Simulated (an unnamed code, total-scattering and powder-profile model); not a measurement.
# A powder scan of SrRhS3

Simulated profile: kinematic lines, pseudo-Voigt shape with a Gaussian part from the instrument and a Lorentzian part 0.9λ/(D cos θ) + 4ε tan θ from the sample; no absorption or asymmetry.

Set-up: Cu Kα1+Kα2 X-rays, λ = 1.5406 Å (Kα1); 5° to 120° in steps of 0.02°; instrument width H² = U tan²θ + V tan θ + W with U = 0.00939, V = -0.0039, W = 0.00439 deg²; strongest peak 100000 counts, Poisson noise, background 2 % of it at low angle. The phase is pure SrRhS3. A made-up structure: cell and coordinates come from a PBEsol relaxation of a made-up starting structure. Peaks picked from the smoothed scan:

| 2θ (°) | height | FWHM (°) |
| --- | --- | --- |
| 18.981 | 15.4 | 0.191 |
| 26.967 | 100.0 | 0.216 |
| 33.176 | 9.3 | 0.240 |
| 38.502 | 53.6 | 0.254 |
| 43.257 | 4.1 | 0.271 |
| 47.622 | 31.4 | 0.291 |
| 55.569 | 26.8 | 0.328 |
| 59.263 | 1.5 | 0.343 |
| 62.823 | 10.8 | 0.361 |
| 66.264 | 1.8 | 0.382 |
| 69.624 | 7.2 | 0.396 |
| 76.139 | 9.7 | 0.436 |
| 82.473 | 2.8 | 0.471 |
| 88.714 | 4.1 | 0.527 |
| 94.942 | 6.9 | 0.565 |
| 101.226 | 1.9 | 0.622 |
| 107.648 | 5.0 | 0.712 |
| 114.317 | 4.3 | 0.774 |

Picked widths are read at half the prominence, so those of peaks with close neighbours or at the end of the range are artefacts. Each line has a Kα2 partner, which isn't picked apart here.

Q: What cell do the peaks give, and how far can it be trusted?

On cubic axes (1/d² = (h² + k² + l²)/a²) the peaks free of neighbours at other d are 18.981° = 100, 26.967° = 110, 33.176° = 111, 38.502° = 200, 43.257° = 210, 47.622° = 211, 55.569° = 220, 59.263° = 221+300, 62.823° = 310, 66.264° = 311, 69.624° = 222, 76.139° = 321, 82.473° = 400, 88.714° = 411+330, 94.942° = 420, 101.226° = 332, 107.648° = 422, 114.317° = 431+510. Least squares on the picked positions gives a = 4.6745 Å, r.m.s. 0.0101° in 2θ. Where Kα1 and Kα2 aren't resolved the maximum lies above the Kα1 position, which biases the cell low.

The simulation used a = 4.6749 Å in Pm-3m, with crystallites of 60 nm and microstrain 0.0005; 24 lines above 0.2 % of the strongest lie in the range and 18 maxima were picked. The fitted edges miss the true ones by up to 0.0004 Å.

In the true structure no condition holds for general hkl: the lattice is primitive. The space group sets no further condition on zones or rows. Absences alone leave P23, Pm-3, P432, P-43m and Pm-3m; intensities must choose among them.

The run (unnamed code, cell relaxation, PBEsol, SrRhS3, 5 atoms, k-mesh 6×6×6, cutoff 420 eV) took 4.6 s on 4 threads of Intel Xeon Platinum 8375C at 2.90GHz (Ice Lake), shared host.

[A formula made up here can match a known compound.]
